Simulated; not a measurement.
# 5-layer 1T-CdCl2 (AA) in a perpendicular field, part 2 of 2

Wanted: the out-of-plane response of the 5-layer 1T-CdCl2 (AA). A positive field points along +c.

Plane-wave DFT, PBE-D3(BJ), built-in PAW.

So far. Step 5 (Atoms held, field -0.1 V/Å): The dipole is -0.140 e·Å, and the gap 3.070 eV. Step 6 (Single point, field 0.2 V/Å): The dipole is 0.280 e·Å, and the gap 2.363 eV.

**7. Atoms held, field 0.3 V/Å**

input.yaml

```yaml
crystal:
  lattice:
    - [3.8531976582, 0.0, 0.0]
    - [-1.9265988291, 3.3369670578, 0.0]
    - [0.0, 0.0, 44.3195691803]
  atoms:
    - { symbol: Cl, position: [0.6666666667, 0.3333333333, 0.203070566] }
    - { symbol: Cd, position: [0.0, 0.0, 0.2358493835] }
    - { symbol: Cl, position: [0.3333333333, 0.6666666667, 0.2684437816] }
    - { symbol: Cl, position: [0.6666666667, 0.3333333333, 0.3354447937] }
    - { symbol: Cd, position: [0.0, 0.0, 0.3680311996] }
    - { symbol: Cl, position: [0.3333333333, 0.6666666667, 0.4006124662] }
    - { symbol: Cl, position: [0.6666666667, 0.3333333333, 0.4674216433] }
    - { symbol: Cd, position: [0.0, 0.0, 0.5] }
    - { symbol: Cl, position: [0.3333333333, 0.6666666667, 0.5325783567] }
    - { symbol: Cl, position: [0.6666666667, 0.3333333333, 0.5993875338] }
    - { symbol: Cd, position: [0.0, 0.0, 0.6319688004] }
    - { symbol: Cl, position: [0.3333333333, 0.6666666667, 0.6645552063] }
    - { symbol: Cl, position: [0.6666666667, 0.3333333333, 0.7315562184] }
    - { symbol: Cd, position: [0.0, 0.0, 0.7641506165] }
    - { symbol: Cl, position: [0.3333333333, 0.6666666667, 0.796929434] }
kpoints:
  mp_grid: { grid: [12, 12, 1] }
  band_path:
    path: [[0, 0, 0], [0.5, 0, 0], [0.33333333, 0.33333333, 0], [0, 0, 0]]
    npoints: 16
hamiltonian:
  xc: pbe
  dispersion: d3bj
scf:
  occupations: { method: fermi_dirac, width: 0.02585 }
  convergence: { dr2_threshold: 1.0e-10 }
efield:
  axis: 3
  dipole_correction: true
  ramp_position: 0.9695
  ramp_width: 0.061
  amplitude: 0.3
output:
  write_potential: true
  write_density: true
  volumetric_format: npy
```

Launch:

```
$ dft run input.yaml --threads 4 --pin off --max-ram 16384MiB --backend cpu --events-out ev --progress --plain --runs-dir out
```

Run time: 3.1 min. Hardware: 4 threads of Arm Neoverse N1, shared host; peak memory 2.4 GiB.

The dipole is 0.421 e·Å, and the gap 1.619 eV.

**8. Response, atoms held**

This step: plane-wave DFT, PBE-D3(BJ), built-in PAW; response to a field along the normal, atoms held.

The dipoles give the slope, and the difference of two potentials shows where the field is screened.

This step gave:

- equivalent conductor thickness p/(ε₀AE): 19.73 Å
- distance between the outer atoms: 26.32 Å

The dipole of the cell by applied field:

```
applied field (V/Å)  dipole of the cell (e·Å)
             -0.100                    -0.140
              0.000                    1.1e-6
              0.100                     0.140
              0.200                     0.280
              0.300                     0.421
```

Local field over the applied field, running mean. From the potentials at -0.1 and 0.1 V/Å; running mean over 2.8 Å. The local field over applied field by z:

```
z (Å)  local field over applied field
    5                           0.998
    6                           0.981
    7                           0.862
    8                           0.589
    9                           0.329
   10                           0.203
   11                           0.210
   12                           0.336
   13                           0.465
   14                           0.446
   15                           0.297
   16                           0.198
   17                           0.220
   18                           0.358
   19                           0.469
   20                           0.428
   21                           0.274
   22                           0.194
   23                           0.234
   24                           0.383
   25                           0.473
   26                           0.408
   27                           0.254
   28                           0.193
   29                           0.251
   30                           0.407
   31                           0.476
   32                           0.388
   33                           0.238
   34                           0.194
   35                           0.271
   36                           0.496
   37                           0.784
   38                           0.962
   39                           0.996
```

The induced electron density oscillates, so the rows of the table below give means over windows of 1 Å about each position, cut where the curve ends. Its maxima inside the range that stand out by 2 % of the span (Å: e/Å³ per V/Å): 8.1: 0.00348, 10.9: 7.8e-4, 14.0: 0.00300, 16.8: 7.8e-4, 19.9: 0.00304, 22.8: 7.8e-4, 25.9: 0.00301, 28.5: 7.7e-4, 31.6: 0.00303, 34.4: 8.3e-4. Its minima: 9.9: -8.3e-4, 12.7: -0.00303, 15.8: -7.7e-4, 18.5: -0.00301, 21.6: -7.8e-4, 24.4: -0.00304, 27.5: -7.8e-4, 30.3: -0.00300, 33.4: -7.8e-4, 36.2: -0.00348.

Electrons, planar mean, per unit field. Induced electron density against z; means over each step:

```
z (Å)  induced electron density (e/Å³ per V/Å)
    5                                   5.5e-6
    6                                   7.3e-5
    7                                   7.3e-4
    8                                  0.00285
    9                                  0.00101
   10                                  -5.1e-4
   11                                   5.0e-4
   12                                 -0.00126
   13                                 -0.00173
   14                                  0.00230
   15                                   6.5e-4
   16                                  -4.0e-4
   17                                   4.2e-4
   18                                 -0.00164
   19                                 -0.00117
   20                                  0.00241
   21                                   2.9e-4
   22                                  -2.3e-4
   23                                   2.7e-4
   24                                 -0.00202
   25                                  -4.2e-4
   26                                  0.00231
   27                                  -1.3e-5
   28                                  -1.3e-5
   29                                   4.5e-5
   30                                 -0.00229
   31                                   3.1e-4
   32                                  0.00208
   33                                  -2.5e-4
   34                                   2.1e-4
   35                                  -2.1e-4
   36                                 -0.00277
   37                                 -0.00134
   38                                  -1.6e-4
   39                                  -1.3e-5
```

The smaller of the gaps on the path and on the k-mesh, counted as 0 under 0.03 eV; in a wide-gap layer a fall can come from a state in the tilted vacuum. Gap against applied field:

```
applied field (V/Å)  gap (eV)
             -0.100      3.07
              0.000      3.61
              0.100      3.07
              0.200      2.36
              0.300      1.62
```

By hand: between -0.1 and 0.1 V/Å the dipole changes by 0.2804 e·Å, a slope of 1.402 e·Å²/V. A perfect conductor of thickness t has p = ε₀AEt, so t = 180.95 × 1.402 / 12.858 = 19.73 Å (e/ε₀ = 180.95 V·Å, A in Å²).

The induced dipole is that of a conductor 19.73 Å thick.

**9. Summary of results**

* gap without field: 3.61 eV
* ionisation energy, upper face: 7.98 eV
* electron affinity, upper face: 4.36 eV
* equivalent conductor thickness, atoms held: 19.7 Å

What this shows: The induced dipole equals that of a perfect conductor 19.73 Å thick, while the outer atoms lie 26.32 Å apart; an out-of-plane ε follows only once a thickness t is chosen, by 1 − 1/ε = 19.73 Å / t. The gap goes from 3.61 eV to 1.62 eV at 0.3 V/Å. In a field the lowest empty level of a wide-gap layer can be a state in the vacuum, whose place depends on the cell. With the field reversed the gap is 3.07 eV at -0.1 V/Å. Semilocal functionals give gaps that are too small, and excitons are not included. Atoms moved by up to 2.5 Å in the relaxation, so the end structure is to be read from its coordinates and not from the name. Spin-orbit coupling is left out, which matters for the bands of elements this heavy.

[Logs are printed without paths, hosts, clocks, repeated set-up lines and the standing remarks that a program may print on its own settings, such as how far it seeks lower states.]

[Hosts, paths, dates, database ids (printed as entryN), source tags and the programs' standing remarks are cut or masked in the printed files.]

[Maps of the electrostatic potential energy from the program leave out the sawtooth potential of an applied field or a dipole correction, so their vacuum need not be flat; planar profiles and work functions include it.]
